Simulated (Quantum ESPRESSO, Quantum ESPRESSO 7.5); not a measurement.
# 1T-TiS2, 1 layer: parallel layout and speed

Aim: which layout of ranks, pools and threads brings 1T-TiS2, 1 layer to self-consistency fastest, and whether the result stays the same.

Program: Quantum ESPRESSO 7.5. Level of theory: plane-wave DFT, PBE, SSSP efficiency pseudopotentials. Results are calculated unless marked as measured.

### Step 1. The structure

The cell holds 3 atoms: 2 S and 1 Ti. Cell: a = 3.410 Å, b = 3.410 Å, c = 20.114 Å, α = 90.0°, β = 90.0°, γ = 120.0°. It derives from TiS2. Vacuum lies along c.

### Step 2. SCF with pw.x: 4 ranks, 4 pools, 1 thread a rank

The first run is the reference of the series.

Input file c0.in:

```
&control
  prefix = 'c0'
  outdir = './out'
  pseudo_dir = './pseudo'
  calculation = 'scf'
  tprnfor = .true.
/
&system
  ibrav = 0
  nat = 3
  ntyp = 2
  ecutwfc = 45
  ecutrho = 360
  occupations = 'smearing'
  smearing = 'fd'
  degauss = 0.004
  assume_isolated = 'esm'
  esm_bc = 'bc1'
/
&electrons
  conv_thr = 1e-07
  mixing_beta = 0.4
  electron_maxstep = 120
  mixing_mode = 'local-TF'
/
ATOMIC_SPECIES
  S   32.0600  s_pbe_v1.4.uspp.F.UPF
  Ti  47.8670  ti_pbe_v1.4.uspp.F.UPF
CELL_PARAMETERS angstrom
  3.41000000000000 0.00000000000000 0.00000000000000
  -1.70500000000000 2.95314662690494 0.00000000000000
  0.00000000000000 0.00000000000000 20.11388289225312
ATOMIC_POSITIONS crystal
  S   0.666666666667 0.333333333333 -0.077406309586
  Ti  0.000000000000 0.000000000000 0.000000000000
  S   0.333333333333 0.666666666667 0.077406309586
K_POINTS automatic
  12 12 1 0 0 0
```

Launch:

```bash
$ OMP_NUM_THREADS=1 mpirun -n 4 pw.x -nk 4 -in c0.in > c0.out
```

The log of the run:

```text
Program PWSCF v.7.5 starts
[citation notice left out]

     Parallel version (MPI & OpenMP), running on       4 processor cores
     Number of MPI processes:                 4
     Threads/MPI process:                     1

     MPI processes distributed on     1 nodes
[...]
Current dimensions of program PWSCF are:
     Max number of different atomic species (ntypx) = 10
     Max number of k-points (npk) =  40000
     Max angular momentum in pseudopotentials (lmaxx) =  4
     Message from routine setup:
     using ibrav=0 with symmetry is DISCOURAGED, use correct ibrav instead

     K-points division:     npool     =       4
     Subspace diagonalization in iterative solution of the eigenvalue problem:
     a serial algorithm will be used

     G-vector sticks info
     --------------------
     sticks:   dense  smooth     PW     G-vecs:    dense   smooth      PW
     Sum        1039     511    151               157987    55753    9203

     Using Slab Decomposition

     bravais-lattice index     =            0
     lattice parameter (alat)  =       6.4440  a.u.
     unit-cell volume          =    1366.8848 (a.u.)^3
     number of atoms/cell      =            3
     number of atomic types    =            2
     number of electrons       =        24.00
     number of Kohn-Sham states=           16
     kinetic-energy cutoff     =      45.0000  Ry
     charge density cutoff     =     360.0000  Ry
     scf convergence threshold =      1.0E-07
     mixing beta               =       0.4000
     number of iterations used =            8  local-TF  mixing
     Exchange-correlation=  SLA  PW   PBX  PBC
                           (   1   4   3   4   0   0   0)

     Effective Screening Medium Method
     =================================
     Boundary Conditions: Vacuum-Slab-Vacuum
     total charge in unit cell        =   0.0000
     grid points for fit at edges     =        4

     celldm(1)=   6.443966  celldm(2)=   0.000000  celldm(3)=   0.000000
     celldm(4)=   0.000000  celldm(5)=   0.000000  celldm(6)=   0.000000

     crystal axes: (cart. coord. in units of alat)
               a(1) = (   1.000000   0.000000   0.000000 )
               a(2) = (  -0.500000   0.866025   0.000000 )
               a(3) = (   0.000000   0.000000   5.898499 )

     reciprocal axes: (cart. coord. in units 2 pi/alat)
               b(1) = (  1.000000  0.577350 -0.000000 )
               b(2) = (  0.000000  1.154701  0.000000 )
               b(3) = (  0.000000 -0.000000  0.169535 )

     PseudoPot. # 1 for S  read from file:
     ./pseudo/s_pbe_v1.4.uspp.F.UPF
     Pseudo is Ultrasoft + core correction, Zval =  6.0
     Generated by new atomic code, or converted to UPF format
     Using radial grid of  907 points,  6 beta functions with:
                l(1) =   0
                l(2) =   0
                l(3) =   1
                l(4) =   1
                l(5) =   2
                l(6) =   2
     Q(r) pseudized with  8 coefficients,  rinner =    1.300   1.300   1.300
                                                       1.300   1.300

     PseudoPot. # 2 for Ti read from file:
     ./pseudo/ti_pbe_v1.4.uspp.F.UPF
     Pseudo is Ultrasoft + core correction, Zval = 12.0
     Generated by new atomic code, or converted to UPF format
     Using radial grid of  851 points,  6 beta functions with:
                l(1) =   0
                l(2) =   0
                l(3) =   1
                l(4) =   1
                l(5) =   2
                l(6) =   2
     Q(r) pseudized with  6 coefficients,  rinner =    1.000   1.000   1.000
                                                       1.000   1.000

     atomic species   valence    mass     pseudopotential
     S                 6.00    32.06000     S ( 1.00)
     Ti               12.00    47.86700     Ti( 1.00)

     12 Sym. Ops., with inversion, found

   Cartesian axes

     site n.     atom                  positions (alat units)
         1        S      tau(   1) = (   0.5000000   0.2886751  -0.4565811  )
         2        Ti     tau(   2) = (   0.0000000   0.0000000   0.0000000  )
         3        S      tau(   3) = (  -0.0000000   0.5773503   0.4565811  )

     number of k points=    19  Fermi-Dirac smearing, width (Ry)=  0.0040
                       cart. coord. in units 2pi/alat
        k(    1) = (   0.0000000   0.0000000   0.0000000), wk =   0.0138889
        k(    2) = (   0.0000000   0.0962250   0.0000000), wk =   0.0833333
        k(    3) = (   0.0000000   0.1924501   0.0000000), wk =   0.0833333
        k(    4) = (   0.0000000   0.2886751   0.0000000), wk =   0.0833333
        k(    5) = (   0.0000000   0.3849002   0.0000000), wk =   0.0833333
        k(    6) = (   0.0000000   0.4811252   0.0000000), wk =   0.0833333
        k(    7) = (   0.0000000  -0.5773503   0.0000000), wk =   0.0416667
        k(    8) = (   0.0833333   0.1443376   0.0000000), wk =   0.0833333
        k(    9) = (   0.0833333   0.2405626   0.0000000), wk =   0.1666667
        k(   10) = (   0.0833333   0.3367877   0.0000000), wk =   0.1666667
[...]
k(   19) = (   0.3333333   0.5773503   0.0000000), wk =   0.0277778

     Dense  grid:   157987 G-vectors     FFT dimensions: (  40,  40, 240)

     Smooth grid:    55753 G-vectors     FFT dimensions: (  27,  27, 180)

     Estimated max dynamical RAM per process >     230.81 MB

     Estimated total dynamical RAM >     807.54 MB

     Check: negative core charge=   -0.000003

     Initial potential from superposition of free atoms

     starting charge      22.9999, renormalised to      24.0000

     negative rho (up, down):  1.045E-03 0.000E+00
     Starting wfcs are   18 randomized atomic wfcs

     total cpu time spent up to now is        1.5 secs

     per-process dynamical memory:    90.6 Mb

     Self-consistent Calculation

     iteration #  1     ecut=    45.00 Ry     beta= 0.40
     Davidson diagonalization with overlap
     ethr =  1.00E-02,  avg # of iterations =  2.0

     Threshold (ethr) on eigenvalues was too large:
     Diagonalizing with lowered threshold

     Davidson diagonalization with overlap
     ethr =  2.98E-04,  avg # of iterations =  8.4

     negative rho (up, down):  7.756E-04 0.000E+00

     total cpu time spent up to now is        6.3 secs

     total energy              =    -167.75107327 Ry
     estimated scf accuracy    <       0.22216351 Ry

     iteration #  2     ecut=    45.00 Ry     beta= 0.40
[...]
negative rho (up, down):  6.750E-04 0.000E+00

[...]
total energy              =    -167.69704979 Ry
     estimated scf accuracy    <       0.15760472 Ry

     iteration #  3     ecut=    45.00 Ry     beta= 0.40
[...]
negative rho (up, down):  6.597E-04 0.000E+00

[...]
total energy              =    -167.68884807 Ry
     estimated scf accuracy    <       0.05974477 Ry

     iteration #  4     ecut=    45.00 Ry     beta= 0.40
[...]
negative rho (up, down):  6.856E-04 0.000E+00

[...]
total energy              =    -167.71475463 Ry
     estimated scf accuracy    <       0.01378774 Ry

     iteration #  5     ecut=    45.00 Ry     beta= 0.40
[...]
negative rho (up, down):  7.034E-04 0.000E+00

[...]
total energy              =    -167.71617121 Ry
     estimated scf accuracy    <       0.01229754 Ry

     iteration #  6     ecut=    45.00 Ry     beta= 0.40
[...]
negative rho (up, down):  6.818E-04 0.000E+00

[...]
total energy              =    -167.71909851 Ry
     estimated scf accuracy    <       0.01410278 Ry

     iteration #  7     ecut=    45.00 Ry     beta= 0.40
[...]
negative rho (up, down):  6.857E-04 0.000E+00

[...]
total energy              =    -167.71862862 Ry
     estimated scf accuracy    <       0.00633966 Ry

     iteration #  8     ecut=    45.00 Ry     beta= 0.40
[...]
negative rho (up, down):  4.582E-03 0.000E+00

[...]
total energy              =    -167.71738151 Ry
     estimated scf accuracy    <       0.00353074 Ry

     iteration #  9     ecut=    45.00 Ry     beta= 0.40
[...]
negative rho (up, down):  3.246E-03 0.000E+00

[...]
total energy              =    -167.72135367 Ry
     estimated scf accuracy    <       0.01673098 Ry

     iteration # 10     ecut=    45.00 Ry     beta= 0.40
[...]
negative rho (up, down):  3.548E-03 0.000E+00

[...]
total energy              =    -167.71506149 Ry
     estimated scf accuracy    <       0.00885246 Ry

     iteration # 11     ecut=    45.00 Ry     beta= 0.40
[...]
negative rho (up, down):  2.932E-03 0.000E+00

[...]
total energy              =    -167.72062078 Ry
     estimated scf accuracy    <       0.00551980 Ry

     iteration # 12     ecut=    45.00 Ry     beta= 0.40
[...]
negative rho (up, down):  3.202E-03 0.000E+00

[...]
total energy              =    -167.71787593 Ry
     estimated scf accuracy    <       0.00522520 Ry

     iteration # 13     ecut=    45.00 Ry     beta= 0.40
[...]
negative rho (up, down):  1.756E-03 0.000E+00

[...]
total energy              =    -167.71750017 Ry
     estimated scf accuracy    <       0.00082938 Ry

     iteration # 14     ecut=    45.00 Ry     beta= 0.40
[...]
negative rho (up, down):  1.599E-03 0.000E+00

[...]
total energy              =    -167.71809800 Ry
     estimated scf accuracy    <       0.00177403 Ry

[...]
iteration # 18     ecut=    45.00 Ry     beta= 0.40
[...]
negative rho (up, down):  1.039E-03 0.000E+00

[...]
total energy              =    -167.71828662 Ry
     estimated scf accuracy    <       0.00000432 Ry

     iteration # 19     ecut=    45.00 Ry     beta= 0.40
[...]
negative rho (up, down):  1.043E-03 0.000E+00

[...]
total energy              =    -167.71829637 Ry
     estimated scf accuracy    <       0.00000275 Ry

     iteration # 20     ecut=    45.00 Ry     beta= 0.40
[...]
negative rho (up, down):  1.024E-03 0.000E+00

[...]
total energy              =    -167.71829143 Ry
     estimated scf accuracy    <       0.00000233 Ry

     iteration # 21     ecut=    45.00 Ry     beta= 0.40
[...]
negative rho (up, down):  1.021E-03 0.000E+00

[...]
total energy              =    -167.71829066 Ry
     estimated scf accuracy    <       0.00000113 Ry

     iteration # 22     ecut=    45.00 Ry     beta= 0.40
[...]
negative rho (up, down):  1.036E-03 0.000E+00

[...]
total energy              =    -167.71828893 Ry
     estimated scf accuracy    <       0.00000103 Ry

     iteration # 23     ecut=    45.00 Ry     beta= 0.40
[...]
negative rho (up, down):  1.043E-03 0.000E+00

[...]
total energy              =    -167.71828910 Ry
     estimated scf accuracy    <       0.00000091 Ry

     iteration # 24     ecut=    45.00 Ry     beta= 0.40
[...]
negative rho (up, down):  1.040E-03 0.000E+00

[...]
total energy              =    -167.71829035 Ry
     estimated scf accuracy    <       0.00000079 Ry

     iteration # 25     ecut=    45.00 Ry     beta= 0.40
[...]
negative rho (up, down):  1.034E-03 0.000E+00

[...]
End of self-consistent calculation

          k = 0.0000 0.0000 0.0000 (  6909 PWs)   bands (ev):

   -63.6127 -39.7937 -39.7761 -39.7761 -19.0182 -18.1429 -10.2521  -7.9748
    -7.9748  -7.4436  -5.6438  -5.6438  -5.2805  -5.2798  -5.0541  -2.6834

          k = 0.0000 0.0962 0.0000 (  6898 PWs)   bands (ev):

   -63.6119 -39.7922 -39.7838 -39.7779 -18.9428 -18.1074 -10.1598  -8.3159
    -7.9561  -7.1898  -6.3279  -6.0057  -5.2128  -4.9468  -4.8157  -2.9257

          k = 0.0000 0.1925 0.0000 (  6940 PWs)   bands (ev):

   -63.6099 -39.8050 -39.7881 -39.7828 -18.7274 -18.0073  -9.8987  -8.8179
    -7.9217  -7.4292  -6.9837  -6.4399  -5.3288  -4.5988  -4.5237  -3.2612

          k = 0.0000 0.2887 0.0000 (  6958 PWs)   bands (ev):

   -63.6072 -39.8336 -39.7895 -39.7825 -18.4068 -17.8627  -9.5534  -9.2587
    -8.5182  -7.9287  -7.1069  -6.7400  -5.5338  -4.4138  -4.3120  -3.2061

          k = 0.0000 0.3849 0.0000 (  6974 PWs)   bands (ev):

   -63.6044 -39.8622 -39.7962 -39.7770 -18.0489 -17.7042  -9.8510  -9.4509
    -8.9097  -8.0098  -7.4559  -6.8710  -5.7287  -4.3499  -4.1314  -2.8150

          k = 0.0000 0.4811 0.0000 (  6978 PWs)   bands (ev):

   -63.6024 -39.8829 -39.8011 -39.7729 -17.7663 -17.5650 -10.4560  -9.6676
    -8.6614  -8.1072  -7.7279  -6.9002  -5.8591  -4.3282  -3.9837  -2.6836

[...]
the Fermi energy is    -5.9203 ev

!    total energy              =    -167.71829048 Ry
     estimated scf accuracy    <          4.1E-09 Ry
     smearing contrib. (-TS)   =      -0.00051967 Ry
     internal energy E=F+TS    =    -167.71777082 Ry

     The total energy is F=E-TS. E is the sum of the following terms:
     one-electron contribution =     477.71659041 Ry
     hartree contribution      =    -242.85372729 Ry
     xc contribution           =     -34.74512456 Ry
     ewald contribution        =    -367.83550937 Ry

     convergence has been achieved in  25 iterations

     negative rho (up, down):  1.034E-03 0.000E+00

     Forces acting on atoms (cartesian axes, Ry/au):

     atom    1 type  1   force =     0.00000000   -0.00000000    0.05714735
     atom    2 type  2   force =     0.00000000    0.00000000    0.00000000
     atom    3 type  1   force =     0.00000000    0.00000000   -0.05714735

     Total force =     0.080819     Total SCF correction =     0.000103

[...]
=------------------------------------------------------------------------------=
   JOB DONE.
=------------------------------------------------------------------------------=
[...]
```

Elapsed: 62 s, on 4 MPI ranks of Arm Neoverse V1, shared host; peak memory 0.86 GiB; 4.1 min of CPU time.

Numbers from this step:

```
free energy                                                    : -2281.9236 eV
energy at zero smearing                                        : -2281.9201 eV
Fermi energy                                                   : -5.920 eV
valence top, on the run's zero                                 : -5.644 eV
conduction bottom, on the run's zero                           : -5.909 eV
vacuum line at the lower end of the cell, over the Fermi level : 5.920 eV
vacuum line at the upper end of the cell, over the Fermi level : 5.920 eV
```

Electrostatic potential energy of an electron; zero at the Fermi level. Potential energy, planar mean against z:

```csv
z (Å),"potential energy, planar mean (eV)"
-10.0,5.92
-9.5,5.92
-9.0,5.92
-8.5,5.92
-8.0,5.92
-7.5,5.92
-7.0,5.92
-6.5,5.92
-6.0,5.92
-5.5,5.92
-5.0,5.92
-4.5,5.92
-4.0,5.90
-3.5,5.83
-3.0,5.47
-2.5,3.72
-2.0,-3.99
-1.5,-10.7
-1.0,-4.69
-0.5,-7.28
0.0,-14.3
0.5,-7.28
1.0,-4.69
1.5,-10.7
2.0,-3.99
2.5,3.72
3.0,5.47
3.5,5.83
4.0,5.90
4.5,5.92
5.0,5.92
5.5,5.92
6.0,5.92
6.5,5.92
7.0,5.92
7.5,5.92
8.0,5.92
8.5,5.92
9.0,5.92
9.5,5.92
```

The program's own clock; routines nest. Time by routine:

```csv
routine,wall time (s),calls
PWSCF,61.61,1
electrons,59.37,1
c_bands,26.17,26
cegterg,23.76,130
h_psi,19.64,650
fftw,18.74,14518
vloc_psi,17.18,650
sum_band,11.55,26
mix_rho,9.96,26
newd,7.23,26
ffts,6.07,3004
v_of_rho,4.61,26
fft,2.18,348
calbec,1.59,800
```

By band count these two levels touch or overlap: there is no gap, and they are no band edges.

The vacuum levels are read from the outermost 0.7 Å of the cell on either side.

The run needed 25 iterations to bring the estimated error under 1e-07 Ry; the largest force on any atom, held or free, is 1.47 eV/Å.

Inside the slab this potential holds the local part of the pseudopotentials, which can be repulsive at the nuclei; only its value in the vacuum has a meaning of its own.

[end of part 1 of 3]

[Logs are printed without paths, hosts, clocks, repeated set-up lines and the standing remarks that a program may print on its own settings, such as how far it seeks lower states.]

[Hosts, paths, dates, database ids (printed as entryN), source tags and the programs' standing remarks are cut or masked in the printed files.]

[Maps of the electrostatic potential energy from the unnamed code leave out the sawtooth potential of an applied field or a dipole correction, so their vacuum need not be flat; planar profiles and work functions include it.]
